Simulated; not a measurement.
# Calculated records

1T-CoClBr monolayer in a perpendicular field. The cell holds 3 atoms: 1 Br, 1 Co and 1 Cl. Cell: a = 3.488 Å, b = 3.488 Å, c = 20.629 Å, α = 90.0°, β = 90.0°, γ = 120.0°. Vacuum lies along c. The calculation used plane-wave DFT, PBE-D3(BJ), built-in PAW (set soft_1); PAW set soft_1 (and 1 further level or step), with cutoff 420 eV, 18×18×1 k-mesh, smearing width 0.02585 eV, collinear spin, 1 layers, stack 1T-CoClBr monolayer, PAW set soft 1, starting moments 0.01 0.92 0.03 μB in one of its runs. The gap without field is none and the work function, upper face is 5.81 eV. The step between the vacuum levels is 0.286 eV and the equivalent conductor thickness, atoms held is 4.30 Å. It took 4 runs, 5 min in all on 2 threads of Arm Neoverse V1, shared host (the runs of this entry). The induced dipole equals that of a perfect conductor 4.30 Å thick, while the outer atoms lie 2.63 Å apart. The two faces differ: the vacuum level above lies 0.29 eV higher than the one below. The run is spin-polarised, with a total moment of 2.96 μB a cell (absolute 2.99). The program's warnings: stability check not made and xc potential rough in thin density. There is no gap over 0.03 eV, with or without the field. For an open d or f shell that can be the fault of a semilocal functional without a Hubbard term. Spin-orbit coupling is left out.

Y2CS2 MXene monolayer in a perpendicular field. The cell holds 5 atoms: 2 S, 2 Y and 1 C. Its edges and angles: a = 3.806 Å, b = 3.806 Å, c = 23.783 Å, α = 90.0°, β = 90.0°, γ = 120.0°. Vacuum lies along c. The calculation used plane-wave DFT, PBE-D3(BJ), built-in PAW (set soft_1); PAW set soft_1 (and 1 further level or step), with cutoff 420 eV, 18×18×1 k-mesh, smearing width 0.02585 eV, 1 layers, stack Y2CS2 MXene monolayer, PAW set soft 1 in one of its runs. The gap without field is none, the work function, upper face is 6.72 eV and the equivalent conductor thickness, atoms held is 7.61 Å. It took 4 runs, 3.2 min in all on 2 threads of Arm Neoverse V1, shared host (the runs of this entry). The induced dipole equals that of a perfect conductor 7.61 Å thick, while the outer atoms lie 5.78 Å apart. There is no gap over 0.03 eV, with or without the field. The program's warnings: xc potential rough in thin density. The main runs have no spin polarisation; a magnetic state could lie lower and would change these results. Spin-orbit coupling is left out. The MXene's terminations sit over the metal atoms of its far layer; the site over carbon or nitrogen, which some compounds prefer, was not run.

```xyz
5
Lattice="3.8060 0.0000 0.0000 -1.9030 3.2961 0.0000 0.0000 0.0000 23.7828" Properties=species:S:1:pos:R:3
S     0.0000    2.1974    9.0000
Y     1.9030    1.0987   10.4364
C     0.0000    0.0000   11.8914
Y     0.0000    2.1974   13.3464
S     1.9030    1.0987   14.7828
```

[Logs are printed without paths, hosts, clocks, repeated set-up lines and the standing remarks that a program may print on its own settings, such as how far it seeks lower states.]

[Hosts, paths, dates, database ids (printed as entryN), source tags and the programs' standing remarks are cut or masked in the printed files.]

[Maps of the electrostatic potential energy from the program leave out the sawtooth potential of an applied field or a dipole correction, so their vacuum need not be flat; planar profiles and work functions include it.]
